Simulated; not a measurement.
**1 ML Co on Ir(001), 1 substrate layers: parallel and opposed starts**

Wanted: the moments of 1 ML Co on Ir(001), 1 substrate layers and the energy of each order that was tried.

Program: an electronic-structure code. Level of theory: PBE; plane-wave spin-polarised DFT, collinear, PAW, relaxation of atoms; PAW set soft_1. Results are calculated unless marked as measured.

## (1) Set-up

The cell holds 2 atoms: 1 Ir and 1 Co. Cell: a = 2.709 Å, b = 2.709 Å, c = 15.765 Å, α = 90.0°, β = 90.0°, γ = 90.0°. pseudomorphic film on a typed substrate lattice, hard-sphere layer spacings, unrelaxed, 14 A of vacuum. Vacuum lies along c.

## (2) A first, coarse relaxation

The free atoms are relaxed at fixed cell.

The input, input.yaml:

```yaml
crystal:
  lattice:
    - [2.709068, 0.0, 0.0]
    - [0.0, 2.709068, 0.0]
    - [0.0, 0.0, 15.764674]
  atoms:
    - { symbol: Ir, position: [0.0, 0.0, 0.444031] }
    - { symbol: Co, position: [0.5, 0.5, 0.555969], spin: 2.0 }
magnetization:
  spin_polarized: true
kpoints:
  mp_grid: { grid: [10, 10, 1] }
hamiltonian:
  xc: pbe
  pseudopotentials: { kind: paw, paw: { folder: soft_1 } }
scf:
  occupations: { method: fermi_dirac, width: 0.1 }
  lower_state_search: "off"
relax:
  adjacent_minimum: "off"
  f_tol: 0.05
  max_steps: 40
```

Started as:

```sh
$ dft run input.yaml --threads 4 --pin off --max-ram 8192MiB --backend cpu --events-out ev --progress --plain --runs-dir out
```

Numbers of over 12 decimals in the logs are rounded to 6 here.

Output:

```text
Engine: dft, aarch64-unknown-linux-gnu
Pseudopotentials: kind: paw
Pseudopotential: Ir, paw, valence charge 17, recommended cutoff 420 eV (normal), soft_1/Ir.paw
Pseudopotential: Co, paw, valence charge 17, recommended cutoff 420 eV (normal), soft_1/Co.paw
Functional definition: PBE
  parameter kappa = 0.804
  parameter beta = 0.066725
  exchange = pbe_x(kappa = kappa, mu = beta*pi^2/3)
  correlation = pbe_c(beta = beta)
Crystal: 2 atoms, lattice volume = 115.698 Å³
Basis set: ecut = 420 eV, 2289 PW (Γ), exchange–correlation on 40×40×216 points (8 copies of the dense FFT grid, shifted against one another)
Bands: 22, of which v1, the nominal top of the filled ones, is band 17 counted from 1 (16 counted from 0)
Symmetry: 8 space group operations
Space group: P4mm (ITA 99), of the structure as read, at distance tolerance 4.9e-5 Å
Magnetic group: BNS 99.163 (UNI 823), of the structure as read, at distance tolerance 4.9e-5 Å
k-points: 21 of 100
Non-local potential: Ir, projectors of the file, l = 0: 3, l = 1: 2, l = 2: 2, l = 3: 1
Non-local potential: Co, projectors of the file, l = 0: 3, l = 1: 2, l = 2: 3, l = 3: 1
PAW form: soft (Blöchl's): semilocal exchange-correlation on the pseudo side does not see the compensation charge
PAW one-centre angular grid: Ir, 590 points (default); XC on 64 Gauss nodes
PAW one-centre angular grid: Co, 590 points (default); XC on 64 Gauss nodes
Initial density: superposition of atomic densities (neutral atoms: chi_scale 0, normalization atom)
Starting moments: Σ|m| = 2 μB on 1 of 2 sites
Initial wavefunctions: pseudopotential atomic-orbital guess
Functional: x = pbe(κ = 0.804, μ = 0.219515), c = pbe(β = 0.066725)
SCF iter   1: F=—  HF=-17061.658323 eV  |F-HF|=—  |Δ(HF+E_count)|=         —  Δρ=9.34e-2 (↑2.73e-2 ↓9.34e-2)  dr2=2.44e1  dr2_m=1.27e0  M=1.209 μB ∫|m|=1.245 μB  β_m=0.30  ethr=3.10e-3  ⟨swp⟩=7.6  Hψ=5002  notcnv=0
preconditioner: auto → LDOS  [metal: Δε(μ)=0.059 eV  Ē_g=6.232 eV  σ=0.100 eV  W_gap=0.15  n_scr=10 (ndim 8)  ℏωp=14.6 eV  f_vac=0.642  D(μ)=4.20/eV (n_scr^D=32)]
spin=Collinear: LDOS preconditioning applied to the charge; magnetization (m = ρ↑ − ρ↓) channel mixes plain (no charge-response kernel on spin).
SCF iter   2: F=—  HF=-17061.069596 eV  |F-HF|=—  |Δ(HF+E_count)|=   5.89e-1  Δρ=7.88e-2 (↑2.89e-2 ↓7.88e-2)  dr2=2.14e1  dr2_m=7.20e-1  M=1.112 μB ∫|m|=1.167 μB  β_m=0.30  ethr=3.10e-3  ⟨swp⟩=3.0  Hψ=1785  notcnv=0  defer=2
SCF iter   3: F=—  HF=-17060.571917 eV  |F-HF|=—  |Δ(HF+E_count)|=   4.98e-1  Δρ=4.28e-2 (↑2.21e-2 ↓4.28e-2)  dr2=1.15e1  dr2_m=1.38e-1  M=1.252 μB ∫|m|=1.313 μB  β_m=0.30  ethr=3.10e-3  ⟨swp⟩=3.2  Hψ=1769  notcnv=0  defer=2
SCF iter   4: F=—  HF=-17060.405377 eV  |F-HF|=—  |Δ(HF+E_count)|=   1.67e-1  Δρ=2.24e-2 (↑2.24e-2 ↓1.51e-2)  dr2=2.24e0  dr2_m=3.76e-2  M=1.606 μB ∫|m|=1.655 μB  β_m=1.00  ethr=3.10e-3  ⟨swp⟩=2.9  Hψ=1692  notcnv=0  defer=2
SCF iter   5: F=—  HF=-17060.387893 eV  |F-HF|=—  |Δ(HF+E_count)|=   1.75e-2  Δρ=3.42e-2 (↑1.02e-2 ↓3.42e-2)  dr2=1.11e0  dr2_m=4.67e-1  M=2.116 μB ∫|m|=2.182 μB  β_m=1.00  ethr=3.10e-3  ⟨swp⟩=2.4  Hψ=1340  notcnv=0  defer=1
SCF iter   6: F=—  HF=-17060.360454 eV  |F-HF|=—  |Δ(HF+E_count)|=   2.74e-2  Δρ=3.38e-3 (↑2.47e-3 ↓3.38e-3)  dr2=1.95e-2  dr2_m=3.87e-3  M=2.173 μB ∫|m|=2.248 μB  β_m=0.30  ethr=3.10e-3  ⟨swp⟩=2.2  Hψ=1308  notcnv=0
SCF iter   7: F=—  HF=-17060.432184 eV  |F-HF|=—  |Δ(HF+E_count)|=   7.17e-2  Δρ=1.05e-2 (↑3.70e-3 ↓1.05e-2)  dr2=1.93e-1  dr2_m=3.26e-2  M=2.310 μB ∫|m|=2.390 μB  β_m=1.00  ethr=5.72e-5  ⟨swp⟩=2.1  Hψ=1558  notcnv=0
SCF iter   8: F=—  HF=-17060.495108 eV  |F-HF|=—  |Δ(HF+E_count)|=   6.29e-2  Δρ=2.16e-2 (↑4.57e-3 ↓2.16e-2)  dr2=1.30e0  dr2_m=1.02e-1  M=2.122 μB ∫|m|=2.215 μB  β_m=0.30  ethr=5.72e-5  ⟨swp⟩=3.1  Hψ=1972  notcnv=0
[...]
SCF iter  16: F=—  HF=-17060.546598 eV  |F-HF|=—  |Δ(HF+E_count)|=   2.39e-3  Δρ=1.97e-3 (↑6.24e-4 ↓1.97e-3)  dr2=9.19e-3  dr2_m=1.12e-3  M=2.532 μB ∫|m|=2.646 μB  β_m=1.00  ethr=1.84e-5  ⟨swp⟩=1.2  Hψ=981  notcnv=0
SCF iter  17: F=—  HF=-17060.547231 eV  |F-HF|=—  |Δ(HF+E_count)|=   6.33e-4  Δρ=1.22e-3 (↑3.08e-4 ↓1.22e-3)  dr2=2.24e-3  dr2_m=5.52e-4  M=2.520 μB ∫|m|=2.636 μB  β_m=0.30  ethr=1.84e-5  ⟨swp⟩=1.1  Hψ=961  notcnv=0
SCF iter  18: F=—  HF=-17060.548643 eV  |F-HF|=—  |Δ(HF+E_count)|=   1.41e-3  Δρ=5.52e-4 (↑2.67e-4 ↓5.52e-4)  dr2=8.21e-4  dr2_m=9.52e-5  M=2.537 μB ∫|m|=2.653 μB  β_m=1.00  ethr=6.59e-6  ⟨swp⟩=1.4  Hψ=1020  notcnv=0
SCF iter  19: F=—  HF=-17060.549298 eV  |F-HF|=—  |Δ(HF+E_count)|=   6.55e-4  Δρ=2.26e-4 (↑7.39e-5 ↓2.26e-4)  dr2=8.65e-5  dr2_m=1.87e-5  M=2.537 μB ∫|m|=2.655 μB  β_m=0.30  ethr=2.42e-6  ⟨swp⟩=1.8  Hψ=1122  notcnv=0
Mixer restart at iter 19: flushing history
spin-set hold released at iteration 19 (site moments' squared step at or under half its running peak, from the soft ceiling on): the magnetisation degrees of freedom join the quasi-Newton model from the next iteration; the mixer history was flushed
SCF iter  20: F=—  HF=-17060.549828 eV  |F-HF|=—  |Δ(HF+E_count)|=   5.30e-4  Δρ=2.48e-4 (↑1.71e-4 ↓2.48e-4)  dr2=2.53e-5  dr2_m=4.37e-5  M=2.543 μB ∫|m|=2.661 μB  β_m=0.65  ethr=1.84e-7  ⟨swp⟩=4.6  Hψ=3030  notcnv=0
SCF iter  21: F=—  HF=-17060.550398 eV  |F-HF|=—  |Δ(HF+E_count)|=   5.70e-4  Δρ=7.14e-4 (↑2.88e-4 ↓7.14e-4)  dr2=6.75e-4  dr2_m=2.30e-4  M=2.552 μB ∫|m|=2.672 μB  β_m=0.63  ethr=7.44e-8  ⟨swp⟩=4.5  Hψ=2933  notcnv=0
SCF iter  22: F=—  HF=-17060.550516 eV  |F-HF|=—  |Δ(HF+E_count)|=   1.18e-4  Δρ=2.23e-4 (↑1.94e-4 ↓2.23e-4)  dr2=1.67e-4  dr2_m=4.13e-6  M=2.557 μB ∫|m|=2.679 μB  β_m=0.79  ethr=7.44e-8  ⟨swp⟩=2.5  Hψ=1841  notcnv=0
SCF iter  23: F=—  HF=-17060.550575 eV  |F-HF|=—  |Δ(HF+E_count)|=   5.86e-5  Δρ=2.57e-4 (↑1.18e-4 ↓2.57e-4)  dr2=9.47e-5  dr2_m=1.11e-5  M=2.558 μB ∫|m|=2.680 μB  β_m=0.67  ethr=7.44e-8  ⟨swp⟩=2.7  Hψ=1839  notcnv=0
SCF iter  24: F=-17060.550572 eV  HF=-17060.550570 eV  |F-HF|=2.17e-6  |Δ(HF+E_count)|=   5.38e-6  Δρ=6.02e-5 (↑6.02e-5 ↓4.22e-5)  dr2=4.41e-6  dr2_m=1.62e-6  M=2.559 μB ∫|m|=2.681 μB  ethr=7.44e-8  ⟨swp⟩=4.9  Hψ=3113  notcnv=0
SCF 1 converged in 24 iterations: F = -17060.550572 eV  dr2 = 4.41e-6
[...]
relax step   1: F+E_penalty+E_count = -17060.55057177 eV  Δ(F+E_penalty+E_count) = +0.000e0 eV  max|allowed force component| = 1.148e0 eV/Å  Δτ_max = 0.0000 Å  (24 SCF iters, dr2 threshold 6.25e-5 eV, accepted)
[...]
relax step   2: F+E_penalty+E_count = -17060.67152725 eV  Δ(F+E_penalty+E_count) = -1.210e-1 eV  max|allowed force component| = 3.525e-1 eV/Å  Δτ_max = 0.0779 Å  (8 SCF iters, dr2 threshold 8.24e-5 eV, accepted)
[...]
relax step   4: F+E_penalty+E_count = -17060.68068901 eV  Δ(F+E_penalty+E_count) = -1.619e-4 eV  max|allowed force component| = 1.747e-3 eV/Å  Δτ_max = 0.0033 Å  (7 SCF iters, accepted)
SCF converged after 7 iterations
Magnetization: 2.5045 μB (18.2523 up, 15.7477 down)
Absolute magnetization: 2.6010 μB (∫|ρ↑−ρ↓|, with the PAW one-centre terms)
Spin contamination: 0.0652 ħ² per cell (⟨S²⟩ above its minimum at these occupations)
Per-site moments (μB) at R_I (Å): [(0.538530, 1.018778), (1.825839, 1.018778)]
Free energy (F): -17060.680689 eV
Harris-Foulkes:  -17060.680689 eV  (|F-HF|=2.91e-8)
Internal energy: -17060.578928 eV  (E = F + TS)
E sigma→0 (E₀):  -17060.629808 eV
Entropy (-TS):   -0.101761 eV (-50.881 meV/atom)
Fermi energy:    1.191815 eV
--- Per-component energies (eV) ---
  E_band       = -1027.410962
  E_kinetic    = 828.006700
  E_local      = -28618.351044  (includes V_loc(G=0)·N_el)
  E_nonlocal   = 628.609264
  E_hartree    = 13672.016181
  E_xc         = -318.612496
  E_vxc        = -370.032925  (∫ρ·V_xc dr)
  E_paw        = -10839.558297  (= ΣΔE_a)
  E_vpaw       = -839.664002  (= ΣTr[D̂ρ^β])
  E_aug_tail   = 0.000380  (compensation charges beyond the density's cutoff)
  E_ewald      = 7587.310385
  E_smearing   = -0.101761  (= −TS)
  E_closure    = -0.000000  (closes the sum)
  Σ components = -17060.680689   (vs F -17060.680689, Δ=0.00e0)
--- Forces (eV/Å), atoms counted from 1 ---
  atom   1  Ir    -0.00000000     0.00000000     0.00181481
  atom   2  Co     0.00000000     0.00000000    -0.00167944
  max |Σ_I F_I| component: 1.35e-4 eV/Å
--- Relaxed structure (4 steps of the walk, 4 accepted, 0 SCFs on fresh bases) ---
  F+E_penalty+E_count = -17060.68068901 eV   max|allowed force component| = 1.747e-3 eV/Å
  atoms:
    - { symbol: Ir, position: [0, 0.0, 0.450557] }
    - { symbol: Co, position: [0.5, 0.5, 0.549443] }
```

It took 10 s on 4 threads of Arm Neoverse V2, shared host; peak memory 0.46 GiB.

Step by step:

```csv
step,energy less that of the first step (eV),largest force component (eV/Å)
1,0.0000,1.1484
2,-0.1210,0.3525
3,-0.1300,0.0505
4,-0.1301,0.0017
```

Forces are held to the 8 operations that the run works with; a distortion that breaks them can't arise in this run.

The atoms that moved most (Å):

```csv
atom,dx,dy,dz,length
Ir1,0.000,0.000,0.103,0.103
Co2,0.000,0.000,-0.103,0.103
```

The relaxed structure:

```
Ir Co
1.0
     2.70907    0.00000    0.00000
     0.00000    2.70907    0.00000
     0.00000    0.00000   15.76467
Ir Co
1 1
Cartesian
  0.0000 0.0000 7.1029
  1.3545 1.3545 8.6618
```

The relaxation ends 65 meV an atom lower, with a largest force component of 0.0017 eV/Å.

## (3) Relaxing the structure

Starting from the last geometry, the atoms are relaxed further.

input.yaml, the sections that differ from step 2:

```yaml
crystal:
  lattice:
    - [2.709068, 0.0, 0.0]
    - [0.0, 2.709068, 0.0]
    - [0.0, 0.0, 15.764674]
  atoms:
    - { symbol: Ir, position: [0.0, 0.0, 0.45055669] }
    - { symbol: Co, position: [0.5, 0.5, 0.54944331], spin: 2.0 }
kpoints:
  mp_grid: { grid: [14, 14, 1] }
relax:
  adjacent_minimum: "off"
  f_tol: 0.01
  max_steps: 60
# magnetization, hamiltonian, scf: as in step 2
```

Output:

```text
[...]
Crystal: 2 atoms, lattice volume = 115.698 Å³
Basis set: ecut = 420 eV, 2289 PW (Γ), exchange–correlation on 40×40×216 points (8 copies of the dense FFT grid, shifted against one another)
Bands: 22, of which v1, the nominal top of the filled ones, is band 17 counted from 1 (16 counted from 0)
Symmetry: 8 space group operations
[...]
k-points: 36 of 196
[...]
Starting moments: Σ|m| = 2 μB on 1 of 2 sites
[...]
SCF iter   1: F=—  HF=-17061.942707 eV  |F-HF|=—  |Δ(HF+E_count)|=         —  Δρ=8.96e-2 (↑2.29e-2 ↓8.96e-2)  dr2=2.09e1  dr2_m=1.33e0  M=1.215 μB ∫|m|=1.249 μB  β_m=0.30  ethr=3.10e-3  ⟨swp⟩=7.9  Hψ=8848  notcnv=0
[...]
SCF iter  12: F=—  HF=-17060.647472 eV  |F-HF|=—  |Δ(HF+E_count)|=   6.22e-3  Δρ=1.46e-3 (↑7.21e-4 ↓1.46e-3)  dr2=3.46e-3  dr2_m=8.85e-4  M=2.180 μB ∫|m|=2.268 μB  β_m=0.30  ethr=3.72e-5  ⟨swp⟩=1.3  Hψ=1650  notcnv=0
[...]
spin-set hold released at iteration 12 (site moments contracting): the magnetisation degrees of freedom join the quasi-Newton model from the next iteration; the mixer history was flushed
SCF iter  13: F=—  HF=-17060.654475 eV  |F-HF|=—  |Δ(HF+E_count)|=   7.00e-3  Δρ=2.72e-3 (↑1.22e-3 ↓2.72e-3)  dr2=9.09e-3  dr2_m=3.48e-3  M=2.211 μB ∫|m|=2.301 μB  β_m=0.65  ethr=1.02e-5  ⟨swp⟩=1.7  Hψ=2038  notcnv=0
[...]
SCF iter  21: F=-17060.665582 eV  HF=-17060.665582 eV  |F-HF|=9.09e-8  |Δ(HF+E_count)|=   9.36e-7  Δρ=1.22e-5 (↑9.30e-6 ↓1.22e-5)  dr2=2.20e-7  dr2_m=4.50e-8  M=2.375 μB ∫|m|=2.479 μB  ethr=7.35e-9  ⟨swp⟩=3.5  Hψ=6129  notcnv=0
SCF 1 converged in 21 iterations: F = -17060.665582 eV  dr2 = 2.20e-7
[...]
relax step   1: F+E_penalty+E_count = -17060.66558218 eV  Δ(F+E_penalty+E_count) = +0.000e0 eV  max|allowed force component| = 2.688e-2 eV/Å  Δτ_max = 0.0000 Å  (21 SCF iters, dr2 threshold 2.50e-6 eV, accepted)
[...]
relax step   2: F+E_penalty+E_count = -17060.66562276 eV  Δ(F+E_penalty+E_count) = -4.058e-5 eV  max|allowed force component| = 1.032e-2 eV/Å  Δτ_max = 0.0011 Å  (7 SCF iters, accepted)
[...]
relax step   3: F+E_penalty+E_count = -17060.66562974 eV  Δ(F+E_penalty+E_count) = -6.977e-6 eV  max|allowed force component| = 3.167e-5 eV/Å  Δτ_max = 0.0007 Å  (7 SCF iters, accepted)
SCF converged after 7 iterations
Magnetization: 2.3730 μB (18.1865 up, 15.8135 down)
Absolute magnetization: 2.4769 μB (∫|ρ↑−ρ↓|, with the PAW one-centre terms)
[...]
Per-site moments (μB) at R_I (Å): [(0.496053, 1.017863), (1.762416, 1.017863)]
Free energy (F): -17060.665630 eV
[...]
Internal energy: -17060.550482 eV  (E = F + TS)
E sigma→0 (E₀):  -17060.608056 eV
Entropy (-TS):   -0.115148 eV (-57.574 meV/atom)
Fermi energy:    1.191612 eV
[...]
--- Forces (eV/Å), atoms counted from 1 ---
  atom   1  Ir     0.00000000     0.00000000    -0.00004126
  atom   2  Co     0.00000000     0.00000000     0.00002209
  max |Σ_I F_I| component: 1.92e-5 eV/Å
--- Relaxed structure (3 steps of the walk, 3 accepted, 0 SCFs on fresh bases) ---
  F+E_penalty+E_count = -17060.66562974 eV   max|allowed force component| = 3.167e-5 eV/Å
  atoms:
    - { symbol: Ir, position: [0, 0.0, 0.450668] }
    - { symbol: Co, position: [0.5, 0.5, 0.549332] }
```

Elapsed: 12 s, on 4 threads; peak memory 0.53 GiB.

No atom moved by 0.005 Å in the relaxation.

## (4) Start 1: ferro +

A self-consistent run from these starting moments shows which magnetic state they lead to.

All moments start parallel, the simplest order.

input.yaml, the sections that differ from step 3:

```yaml
crystal:
  lattice:
    - [2.709068, 0.0, 0.0]
    - [0.0, 2.709068, 0.0]
    - [0.0, 0.0, 15.764674]
  atoms:
    - { symbol: Ir, position: [0.0, 0.0, 0.4506683] }
    - { symbol: Co, position: [0.5, 0.5, 0.5493317], spin: 2.0 }
checkpoint:
  write: ground.run
  compress: false
  write_wavefunctions: false
  write_every: 100000
# magnetization, kpoints, hamiltonian, scf: as in step 3
# relax: removed
```

Output:

```text
[...]
Crystal: 2 atoms, lattice volume = 115.698 Å³
Basis set: ecut = 420 eV, 2289 PW (Γ)
Bands: 22, of which v1, the nominal top of the filled ones, is band 17 counted from 1 (16 counted from 0)
Symmetry: 8 space group operations
[...]
k-points: 36 of 196
[...]
Starting moments: Σ|m| = 2 μB on 1 of 2 sites
[...]
SCF iter   1: F=—  HF=-17061.944952 eV  |F-HF|=—  |Δ(HF+E_count)|=         —  Δρ=8.95e-2 (↑2.28e-2 ↓8.95e-2)  dr2=2.08e1  dr2_m=1.33e0  M=1.215 μB ∫|m|=1.249 μB  β_m=0.30  ethr=3.10e-3  ⟨swp⟩=7.9  Hψ=8850  notcnv=0
[...]
SCF iter  22: F=-17060.665624 eV  HF=-17060.665624 eV  |F-HF|=4.50e-8  |Δ(HF+E_count)|=   1.99e-8  Δρ=3.52e-6 (↑3.52e-6 ↓1.75e-6)  dr2=1.48e-8  dr2_m=4.38e-9  M=2.373 μB ∫|m|=2.476 μB  ethr=2.94e-10  ⟨swp⟩=2.0  Hψ=4921  notcnv=0
SCF 1 converged in 22 iterations: F = -17060.665624 eV  dr2 = 1.48e-8
[...]
SCF converged after 22 iterations
Magnetization: 2.3728 μB (18.1864 up, 15.8136 down)
Absolute magnetization: 2.4768 μB (∫|ρ↑−ρ↓|, with the PAW one-centre terms)
[...]
Per-site moments (μB) at R_I (Å): [(0.496017, 1.017863), (1.762360, 1.017863)]
Free energy (F): -17060.665624 eV
[...]
Internal energy: -17060.550471 eV  (E = F + TS)
E sigma→0 (E₀):  -17060.608048 eV
Entropy (-TS):   -0.115153 eV (-57.577 meV/atom)
Fermi energy:    1.191433 eV
[...]
```

Elapsed: 7 s, on 4 threads; peak memory 0.5 GiB; 27 s of CPU time.

The column dr2 measures how far the density is from self-consistency, as an energy; F and HF (Harris–Foulkes) agree once it is small.

Site moment by atom:

```csv
atom,site moment (μB)
Ir1,0.50
Co2,1.76
```

The run ends ferromagnetic, with moments up to 1.76 μB.

(Part 1 of 2 ends here.)

[Logs and program files are shortened in this print: banners, set-up blocks, solver, clock and traceback lines can be left out without a mark of their own.]

[Logs are printed without paths, hosts, clocks, repeated set-up lines and the standing remarks that a program may print on its own settings, such as how far it seeks lower states.]

[Hosts, paths, dates, database ids (printed as entryN), source tags and the programs' standing remarks are cut or masked in the printed files.]

[Where a cell is said to come from a database of computed structures, the database is the Materials Project.]
